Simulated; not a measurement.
# GeSe (model cell, started as NiAs type): from the cell to its phonons, part 2 of 2

Aim: the vibrations of GeSe (model cell, started as NiAs type), their spectra, and whether the structure is stable.

DFT PBEsol, scalar-relativistic, plane waves, PAW; PAW set soft_1.

So far. Step 3 (Relaxing to small forces for the phonons): The forces vanish by symmetry and the pressure is 0.002 GPa, within the tolerances set. The cell now holds 21.93 Å³/atom. The relaxed cell has a = 3.833, c = 6.893 Å (conventional setting).

The structure was built from a prototype and need not be the compound's stable phase.

## Step 4: Linear response at the zone centre

The zone centre comes first: it holds the modes that light can see, as far as symmetry allows. No field response is asked, since the mesh shows no gap.

File input.yaml:

```yaml
crystal:
  lattice:
    - [3.8334264189, -2.801e-06, 0.0]
    - [-1.9167107837, 3.3198460628, 0.0]
    - [0.0, 0.0, 6.892626447]
  atoms:
    - { symbol: Ge, position: [0.0, 0.0, 0.0] }
    - { symbol: Ge, position: [0.0, 0.0, 0.5] }
    - { symbol: Se, position: [0.3333333333, 0.6666666667, 0.25] }
    - { symbol: Se, position: [0.6666666667, 0.3333333333, 0.75] }
kpoints:
  mp_grid: { grid: [12, 12, 8] }
hamiltonian:
  xc: pbesol
  pseudopotentials: { kind: paw, paw: { folder: soft_1 }, xc_functional: pbe }
scf:
  occupations: { method: methfessel_paxton, width: 0.2 }
output:
  eigenvalues: true
phonons:
  method: dfpt
```

Launch:

```sh
> dft run input.yaml --threads 4 --pin off --max-ram 10240MiB --backend cpu --events-out ev --progress --plain --runs-dir out
```

Numbers of over 12 decimals in the logs are rounded to 6 here.

What it wrote:

```text
[...]
Crystal: 4 atoms, lattice volume = 87.718 Å³
Basis set: ecut = 420 eV, 1703 PW (Γ), exchange–correlation on 54×54×96 points (8 copies of the dense FFT grid, shifted against one another)
Bands: 36, of which v1, the nominal top of the filled ones, is band 30 counted from 1 (29 counted from 0)
Symmetry: 24 space group operations
k-points: 320 of 1152 (irreducible under 2 space group operations, time reversal used)
[...]
SCF iter   1: F=—  HF=-19356.437584 eV  |F-HF|=—  |Δ(HF+E_count)|=         —  Δρ=2.97e-2  dr2=9.62e-1  ethr=3.10e-3  ⟨swp⟩=5.6  Hψ=38637  notcnv=0
[...]
SCF iter  13: F=-19356.097993 eV  HF=-19356.097993 eV  |F-HF|=7.28e-12  |Δ(HF+E_count)|=  3.64e-12  S|Δr|=    0.00e0  Δρ=2.89e-8  dr2=1.05e-12  ethr=1.00e-12  ⟨swp⟩=9.2  Hψ=52727  notcnv=0
the search or the solves at the SCF's close seem to have found levels that the self-consistency loop had missed (the run counts 2). By its estimate they hold under 1e-12 electrons; where the run keeps them, the occupations were computed again with them
SCF 1 converged in 13 iterations: F = -19356.097993 eV  dr2 = 1.05e-12
[...]
DFPT response loops at Γ: preconditioner auto → Kerker (q_TF=auto, 2.561 Å⁻¹) (partly filled bands, converged f_vac=0.013); β = 1.00, the filter's whole step (`scf.mixing.beta` (0.50) is not read by the response loops under this deck's `scf.mixing.preconditioner`; to damp them name `kerker` or `kerker_dos`, under which they read `scf.mixing.beta`, and type it under 1.00, their step now; both keys bind the ground state too); Broyden in place of MSR1
SCF converged after 13 iterations
[...]
Free energy (F): -19356.097993 eV
[...]
Internal energy: -19356.097249 eV  (E = F + TS)
E sigma→0 (E₀):  -19356.097807 eV
Entropy (-TS):   -0.000744 eV (-0.186 meV/atom)
Fermi energy:    9.555681 eV
[...]
--- Band table (eV; the first three rows and the last of 320) ---
  k-point 0: bands = [... 26 lower, 7.3665, 7.7677, 7.7677, 9.5282, 10.6623, 11.7163, 11.7163, 12.1551, ... 2 higher]
  k-point 1: bands = [... 26 lower, 7.3829, 7.7544, 7.7544, 9.3424, 10.8587, 11.7034, 11.7034, 12.1078, ... 2 higher]
  k-point 2: bands = [... 26 lower, 7.4295, 7.7154, 7.7154, 8.9592, 11.2731, 11.6822, 11.6822, 11.9903, ... 2 higher]
  k-point 319: bands = [... 26 lower, 5.8672, 5.8672, 7.7626, 7.7626, 9.8450, 9.8450, 12.9109, 12.9109, ... 2 higher]
--- Phonons (Γ-DFPT): 4 representative perturbations + reference, on 320 of 1152 k-points (Σ response iterations 13) ---
  k mesh reduced under 2 symmetry operations, with k and −k counted as one. Each operation leaves every solved perturbation unchanged. A smaller set is not used because it would not reduce the number of displacements times k-points to solve
  ASR residual: 6.297e-5 → 0.000e0 eV/Å²; symmetrization residual: 2.074e-4 eV/Å²
  ASR residual per site (eV/Å²): 6.30e-5 6.30e-5 1.26e-5 1.26e-5
  Γ frequencies (cm⁻¹): -90.35 0.00 0.00 0.00 63.24 63.24 92.89 92.89 119.35 119.35 146.04 196.50
  non-analytic LO–TO correction: not included (Born effective charges unavailable; polar crystals: no LO–TO splitting at Γ)
```

Run time: 2.4 min. Hardware: 4 threads of Arm Neoverse V1, shared host; peak memory 3.2 GiB; 9.1 min of CPU time.

Numbers from this step:

```
sum-rule residual before enforcement                    : 6.30e-5 eV/Å²
point group                                             : 6/mmm
highest optical mode at the zone centre (no LO-TO term) : 196.5 cm⁻¹
lowest optical zone-centre mode                         : -90.35 cm⁻¹
```

Patterns of degenerate modes are one choice out of their space. The modes at Γ (shares of kinetic energy by element, %) (negative means imaginary):

```tsv
mode	frequency (cm⁻¹)	symmetry	Ge %	Se %
1	-90.3	A2u	52	48
2	0.0	acoustic	48	52
3	0.0	acoustic	48	52
4	0.0	acoustic	48	52
5	63.2	E2u	100	0
6	63.2	E2u	100	0
7	92.9	E1u	52	48
8	92.9	E1u	52	48
9	119.3	E2g	0	100
10	119.3	E2g	0	100
11	146.0	B1g	0	100
12	196.5	B2u	100	0
```

Displacements in mode 1 (-90.3 cm⁻¹), the largest set to 1:
```
Ge1  0.00  0.00  1.00
Ge2  0.00  0.00  1.00
Se3  0.00  0.00 -0.92
Se4  0.00  0.00 -0.92
```

Displacements in mode 6 (63.2 cm⁻¹), the largest set to 1:
```
Ge1  1.00  0.00  0.00
Ge2 -1.00  0.00  0.00
Se3  0.00  0.00  0.00
Se4  0.00  0.00  0.00
```

Before it was imposed, the acoustic sum rule was missed by 6.3e-5 eV/Å². Small misses are needed for a sound result but don't prove that mesh and cutoff are converged. The lowest optical mode is imaginary, 90.3i cm⁻¹, so the energy falls along it.

## Step 5: Response at finite wavevector

Stability and thermal properties need the whole zone. Linear response on a 3×3×2 q mesh gives force constants as far as a supercell of that size would.

input.yaml: that of step 4 with these lines changed.

```diff
@@ -21 +21,9 @@
   method: dfpt
+  qmesh: [3, 3, 2]
+  temperatures: { t_max: 1000, t_step: 50 }
+  qpath:
+    path:
+      - [[0.0, 0.0, 0.0], [0.5, 0.0, 0.0], [0.33333333, 0.33333333, 0.0], [0.0, 0.0, 0.0], [0.0, 0.0, 0.5], [0.5, 0.0, 0.5], [0.33333333, 0.33333333, 0.5], [0.0, 0.0, 0.5]]
+      - [[0.5, 0.0, 0.5], [0.5, 0.0, 0.0]]
+      - [[0.33333333, 0.33333333, 0.5], [0.33333333, 0.33333333, 0.0]]
+    npoints: 10
```

What it wrote:

```text
Warning: phonons: the dynamical matrix that this run interpolates holds no multipole term above the dipole-dipole one, and a site of this crystal is no centre of inversion, so its interpolated transverse optical and acoustic branches and sound speeds can stay off near Gamma, and the density of states and the thermodynamics with them. What a run solves at a wave vector of phonons.qpoints, Gamma apart, where the deck admits one, is free of this, and under fd what a larger phonons.supercell samples
[...]
Crystal: 4 atoms, lattice volume = 87.718 Å³
Basis set: ecut = 420 eV, 1703 PW (Γ), exchange–correlation on 54×54×96 points (8 copies of the dense FFT grid, shifted against one another)
Bands: 36, of which v1, the nominal top of the filled ones, is band 30 counted from 1 (29 counted from 0)
Symmetry: 24 space group operations
k-points: 95 of 1152
[...]
SCF iter   1: F=—  HF=-19356.437572 eV  |F-HF|=—  |Δ(HF+E_count)|=         —  Δρ=2.97e-2  dr2=9.62e-1  ethr=3.10e-3  ⟨swp⟩=5.5  Hψ=11352  notcnv=0
[...]
SCF iter  13: F=-19356.097993 eV  HF=-19356.097993 eV  |F-HF|=3.64e-12  |Δ(HF+E_count)|=  1.09e-11  S|Δr|=    0.00e0  Δρ=2.89e-8  dr2=1.05e-12  ethr=1.00e-12  ⟨swp⟩=8.9  Hψ=15437  notcnv=0
SCF 1 converged in 13 iterations: F = -19356.097993 eV  dr2 = 1.05e-12
[...]
SCF iter   3: F=-19356.097993 eV  HF=-19356.097993 eV  |F-HF|=3.64e-12  |Δ(HF+E_count)|=  5.46e-11  S|Δr|=    0.00e0  Δρ=1.03e-7  dr2=6.81e-12  ethr=1.00e-12  ⟨swp⟩=2.5  Hψ=10791  notcnv=0
SCF 2 converged in 3 iterations: F = -19356.097993 eV  dr2 = 6.81e-12
phonons: the bands overlap, so this run is a metal and interpolates without the dipole-dipole term. If the crystal is really an insulator or semiconductor, its LO-TO splitting is missing
NSCF: frozen V_eff on 95 k-points
[...]
DFPT response loops at q = (0, 0, 0) (fractional): preconditioner auto → Kerker (q_TF=auto, 2.561 Å⁻¹) (partly filled bands, converged f_vac=0.013); β = 1.00, the filter's whole step (`scf.mixing.beta` (0.50) is not read by the response loops under this deck's `scf.mixing.preconditioner`; to damp them name `kerker` or `kerker_dos`, under which they read `scf.mixing.beta`, and type it under 1.00, their step now; both keys bind the ground state too); Broyden in place of MSR1
[...]
SCF converged after 13 iterations
[...]
Free energy (F): -19356.097993 eV
[...]
Internal energy: -19356.097249 eV  (E = F + TS)
E sigma→0 (E₀):  -19356.097807 eV
Entropy (-TS):   -0.000744 eV (-0.186 meV/atom)
Fermi energy:    9.555681 eV
[...]
--- Band table (eV; the first three rows and the last of 95) ---
  k-point 0: bands = [... 26 lower, 7.3665, 7.7677, 7.7677, 9.5282, 10.6623, 11.7163, 11.7163, 12.1551, ... 2 higher]
  k-point 1: bands = [... 26 lower, 7.3829, 7.7544, 7.7544, 9.3424, 10.8587, 11.7034, 11.7034, 12.1078, ... 2 higher]
  k-point 2: bands = [... 26 lower, 7.4295, 7.7154, 7.7154, 8.9592, 11.2731, 11.6822, 11.6822, 11.9903, ... 2 higher]
  k-point 94: bands = [... 26 lower, 6.8287, 6.8287, 6.8703, 6.8703, 9.2115, 9.2115, 13.4614, 13.4614, ... 2 higher]
--- Phonons (Γ-DFPT): 4 representative perturbations + reference (Σ response iterations 12) ---
  ASR residual: 9.817e-6 → 0.000e0 eV/Å²; symmetrization residual: 7.116e-6 eV/Å²
  ASR residual per site (eV/Å²): 9.82e-6 9.82e-6 9.61e-6 9.61e-6
[...]
--- Phonons (arbitrary-q DFPT): 6 irreducible q on the 3×3×2 mesh ---
  q = [0.0000, 0.0000, 0.0000] (star 1, of the zone-centre solve; hermiticity 2.49e-6, symmetrization 5.04e-7): -90.35 -0.00 -0.00 0.00 63.24 63.24 92.88 92.88 119.35 119.35 146.05 196.50
  q = [0.0000, 0.0000, -0.5000] (star 1, 4 solved perturbations in 1176 linear systems a pass and spin channel, the states on 580 of 1152 k-point pairs; hermiticity 8.21e-7, symmetrization 5.15e-7): 56.94 56.94 56.94 56.94 99.67 99.67 107.16 107.16 107.16 107.16 185.11 185.11
[...]
sum rule: each row above includes the acoustic sum rule's correction from the zone centre's row sums; it moved no ω² by more than (0.19 cm⁻¹)²
  mesh force constants: q→R imaginary residual 0.00e0; ASR residual 9.817e-6 → 0.000e0 eV/Å²; symmetrization residual 2.220e-15 eV/Å²
  interpolated dispersion: 93 rows × 12 modes
  density of states and harmonic sums: on the 21×21×10 q-mesh, interpolated from the force constants of a 3×3×2 supercell (no non-analytic term)
  largest difference from the sums on the solved wave vectors: F 1.56e-1 eV, S 2.02e-4 and C_V 4.67e-5 eV/K
  zero-point energy: 0.070762 eV/cell   skipped modes (ω ≤ 0): 84, of them read as no rigid motion or as one in doubt: 81 (2.438e-1 modes/cell left out, lowest -90.35 cm⁻¹)   left out of the sums: 2.04e-2 of the cell's modes: C_V's classical limit lies that fraction below 3 k_B per atom; for a crystal, a wire or a layer, F and S can be off by more, and a phonons.interpolated_qmesh denser along its periods is the remedy for the sampling
```

The job ended after 30 min (4 threads; peak memory 6.8 GiB).

Numbers from this step:

```yaml
sum_rule_residual_before_enforcement: 9.82e-6 eV/Å²
lowest_frequency_on_the_path: -90.35 cm⁻¹
highest_frequency_on_the_path_or_at_a_solved_wavevector: 208 cm⁻¹
lowest_mode_on_the_q_mesh_acoustic_modes_at_gamma_apart: -90.35 cm⁻¹
```

Frequencies (cm⁻¹) solved at each irreducible wavevector; negative means imaginary. Frequencies by wavevector, by row:

```tsv
q in reciprocal lattice units	star	mode 1	mode 2	mode 3	mode 4	mode 10	mode 11	mode 12
0 0 0	1	-90.3	0	0	0	119.3	146.1	196.5
0 0 -0.5	1	56.9	56.9	56.9	56.9	107.2	185.1	185.1
0 0.3333 0	6	-46.4	45.6	58	73	127	133	173.1
0 0.3333 -0.5	6	65.5	65.5	68.2	68.2	129.9	147.1	147.1
0.3333 0.3333 0	2	40.5	62	83.2	83.2	126.2	132.5	132.5
0.3333 0.3333 -0.5	2	-6.5	-6.5	69.7	69.7	131.9	133	133
```

Interpolated from a 3×3×2 q mesh. The phonon branches at the labelled points (cm⁻¹):

```tsv
point	branch 1	branch 2	branch 3	branch 4	branch 9	branch 10	branch 11	branch 12
Γ	-90	0	0	0	119	119	146	196
halfway	-45	41	55	78	119	121	141	170
M	-64	44	46	62	125	144	149	174
halfway	-16	55	68	78	126	130	142	158
K	40	62	83	83	107	126	132	132
halfway	-26	45	67	78	105	118	153	155
Γ	-90	0	0	0	119	119	146	196
halfway	35	35	55	63	116	116	126	208
A	57	57	57	57	107	107	185	185
halfway	57	57	64	64	129	129	151	151
L	58	58	65	65	122	122	144	144
halfway	55	55	64	64	122	122	140	140
H	-6	-6	70	70	132	132	133	133
halfway	45	45	74	74	130	130	145	145
A	57	57	57	57	107	107	185	185
jump to L	58	58	65	65	122	122	144	144
halfway	33	51	52	80	122	124	142	171
M	-64	44	46	62	125	144	149	174
jump to H	-6	-6	70	70	132	132	133	133
halfway	54	64	64	76	117	125	139	139
K	40	62	83	83	107	126	132	132
```

Tetrahedra on a 21×21×10 mesh, mean over bins of 5 cm-1. Interpolated from a 3×3×2 q mesh. Table of phonon density of states by wavenumber; read off at these points:

wavenumber (cm⁻¹), phonon density of states (1/cm⁻¹/cell) and a bar:
```
      -92      0.000 
      -78      0.000 
      -62      0.001 
      -48      0.004 #
      -38      0.005 #
      -22      0.004 #
       -8      0.003 #
        8      0.005 #
       22      0.009 ##
       38      0.030 #######
       48      0.102 ########################
       52      0.078 ##################
       62      0.094 ######################
       78      0.127 ##############################
       92      0.110 ##########################
      108      0.111 ##########################
      122      0.128 ##############################
      138      0.091 #####################
      152      0.028 ######
      162      0.027 ######
      178      0.006 #
      192      0.004 #
      208      0.000
```

The partial phonon density of states has structure finer than the step of the table below, so its rows give means over 10 cm⁻¹, whole bins alone (the curve runs from -100 to 223 cm⁻¹). Peaks (cm⁻¹: height): Ge 68.6: 0.0817, 137.8: 0.0379; Se 46.2: 0.0360, 119.5: 0.101.

Phonopy on the run's constants, 17x17x9 mesh, Gaussian sigma 2.3 cm-1. Interpolated from a 3×3×2 q mesh. Partial phonon density of states against wavenumber; means over each step; values in 1/cm⁻¹/cell:

```tsv
wavenumber (cm⁻¹)	Ge	Se
-90	1.0e-4	8.5e-5
-80	2.1e-4	1.4e-4
-70	4.0e-4	3.0e-4
-60	0.00132	8.5e-4
-50	0.00266	0.00140
-40	0.00400	0.00118
-30	0.00517	8.2e-4
-20	0.00245	2.1e-4
-10	0.00166	9.0e-5
0	0.00111	7.3e-4
10	0.00249	0.00152
20	0.00546	0.00396
30	0.00965	0.00625
40	0.0301	0.0165
50	0.0492	0.0308
60	0.0629	0.0241
70	0.0790	0.0339
80	0.0723	0.0406
90	0.0564	0.0546
100	0.0295	0.0655
110	0.0237	0.0753
120	0.0221	0.0954
130	0.0245	0.0842
140	0.0331	0.0415
150	0.0253	0.00974
160	0.0220	0.00482
170	0.0205	0.00359
180	0.00614	8.4e-4
190	0.00393	5.5e-4
200	0.00221	4.0e-4
210	3.1e-4	7.6e-5
```

Symmetry leaves 6 wavevectors to solve. The lowest mode among them, the acoustic zeros apart, lies at Γ and is imaginary, 90.3i cm⁻¹, so the energy falls along it.

## Step 6: Isotope substitution, element Ge, natural mass 72.63 amu

An isotope changes the mass and not the force constants, so no new electronic calculation is needed; the shifts show which modes move this element.

The same force constants with the mass of Ge changed from 72.630 to 75.921 u (phonopy, no LO-TO term). Both lists are sorted by frequency; levels can cross, so a row need not hold one and the same mode. Modes under 3 cm⁻¹ are left out. Isotope shifts, by row, the first 40 of 45 rows:

```tsv
q	rank	natural mass (cm⁻¹)	changed mass (cm⁻¹)
0 0 0	1	-90.35	-89.32
0 0 0	5	63.24	61.85
0 0 0	6	63.24	61.85
0 0 0	7	92.88	91.83
0 0 0	8	92.88	91.83
0 0 0	9	119.3	119.3
0 0 0	10	119.3	119.3
0 0 0	11	146.1	146.1
0 0 0	12	196.5	192.2
0 0 -0.5	1	56.94	55.92
0 0 -0.5	2	56.94	55.92
0 0 -0.5	3	56.94	55.92
0 0 -0.5	4	56.94	55.92
0 0 -0.5	5	99.67	99.09
0 0 -0.5	6	99.67	99.09
0 0 -0.5	7	107.2	106.7
0 0 -0.5	8	107.2	106.7
0 0 -0.5	9	107.2	106.7
0 0 -0.5	10	107.2	106.7
0 0 -0.5	11	185.1	182.1
0 0 -0.5	12	185.1	182.1
0 0.3333 0	1	-46.41	-45.57
0 0.3333 0	2	45.63	44.87
0 0.3333 0	3	58.01	57.45
0 0.3333 0	4	72.97	72.59
0 0.3333 0	5	83.98	82.65
0 0.3333 0	6	85.16	83.3
0 0.3333 0	7	96.91	96.8
0 0.3333 0	8	108.5	107.1
0 0.3333 0	9	123	123
0 0.3333 0	10	127	126.9
0 0.3333 0	11	133	131.1
0 0.3333 0	12	173.1	170.3
0 0.3333 -0.5	1	65.47	64.26
0 0.3333 -0.5	2	65.47	64.26
0 0.3333 -0.5	3	68.17	67.24
0 0.3333 -0.5	4	68.17	67.24
0 0.3333 -0.5	5	79.87	79.01
0 0.3333 -0.5	6	79.87	79.01
0 0.3333 -0.5	7	109.3	109
```

A mode of this element alone would shift by -2.19 %. The highest zone-centre frequency without the field goes from 196.5 to 192.2 cm⁻¹ (-2.2 %).

## Step 7: Another isotope, element Se, natural mass 78.971 amu

The same for Se, from 78.97 to 81.92 u.

The same force constants with the mass of Se changed from 78.971 to 81.917 u (phonopy, no LO-TO term). Both lists are sorted by frequency; levels can cross, so a row need not hold one and the same mode. Modes under 3 cm⁻¹ are left out. Isotope shifts, by row, the first 40 of 45 rows:

```tsv
q	rank	natural mass (cm⁻¹)	changed mass (cm⁻¹)
0 0 0	1	-90.35	-89.57
0 0 0	5	63.24	63.24
0 0 0	6	63.24	63.24
0 0 0	7	92.88	92.08
0 0 0	8	92.88	92.08
0 0 0	9	119.3	117.2
0 0 0	10	119.3	117.2
0 0 0	11	146.1	143.4
0 0 0	12	196.5	196.5
0 0 -0.5	1	56.94	56.74
0 0 -0.5	2	56.94	56.74
0 0 -0.5	3	56.94	56.74
0 0 -0.5	4	56.94	56.74
0 0 -0.5	5	99.67	98.31
0 0 -0.5	6	99.67	98.31
0 0 -0.5	7	107.2	105.6
0 0 -0.5	8	107.2	105.6
0 0 -0.5	9	107.2	105.6
0 0 -0.5	10	107.2	105.6
0 0 -0.5	11	185.1	184.3
0 0 -0.5	12	185.1	184.3
0 0.3333 0	1	-46.41	-46.25
0 0.3333 0	2	45.63	45.41
0 0.3333 0	3	58.01	57.4
0 0.3333 0	4	72.97	71.99
0 0.3333 0	5	83.98	83.57
0 0.3333 0	6	85.16	85.16
0 0.3333 0	7	96.91	95.22
0 0.3333 0	8	108.5	107.6
0 0.3333 0	9	123	120.8
0 0.3333 0	10	127	124.7
0 0.3333 0	11	133	132.1
0 0.3333 0	12	173.1	172.4
0 0.3333 -0.5	1	65.47	65.26
0 0.3333 -0.5	2	65.47	65.26
0 0.3333 -0.5	3	68.17	67.63
0 0.3333 -0.5	4	68.17	67.63
0 0.3333 -0.5	5	79.87	79.18
0 0.3333 -0.5	6	79.87	79.18
0 0.3333 -0.5	7	109.3	107.7
```

A mode of this element alone would shift by -1.81 %. The highest zone-centre frequency without the field goes from 196.5 to 196.5 cm⁻¹ (+0.0 %).

## Step 8: Outcome

```yaml
space_group_after_relaxation_within_0p01_a: P6_3/mmc
volume_per_atom: 21.9 Å³
electronic_character: no gap on this mesh
highest_optical_mode_at_the_zone_centre_no_lo_to_term: 196 cm⁻¹
lowest_optical_zone_centre_mode: -90.3 cm⁻¹
lowest_mode_on_the_q_mesh_acoustic_modes_at_gamma_apart: -90.3 cm⁻¹
highest_frequency_on_the_path_or_at_a_solved_wavevector: 208 cm⁻¹
imaginary_modes_on_the_3x3x2_q_mesh: yes
```

In words: Modes are clearly imaginary (beyond 10i cm⁻¹) at 2 of the 6 irreducible wavevectors, most at Γ (90.3i cm⁻¹), so this structure is not a minimum of the energy. The optical modes at Γ span -90 to 196 cm⁻¹ (negative means imaginary). The highest mode in this list at Γ, 196.5 cm⁻¹, is mostly motion of Ge (100 % of the kinetic energy). With no gap, or one that is small against the smearing, the frequencies hang on the k mesh and the smearing, most of all near Kohn anomalies. The PAW files were made for PBE and serve the other functionals too. The starting cell was built on a prototype and not taken from a measurement, so the phase need not exist. These are harmonic frequencies at zero temperature: anharmonic shifts, linewidths and thermal expansion are left out.

[Logs are printed without paths, hosts, clocks, repeated set-up lines and the standing remarks that a program may print on its own settings, such as how far it seeks lower states.]

[Hosts, paths, dates, database ids (printed as entryN), source tags and the programs' standing remarks are cut or masked in the printed files.]
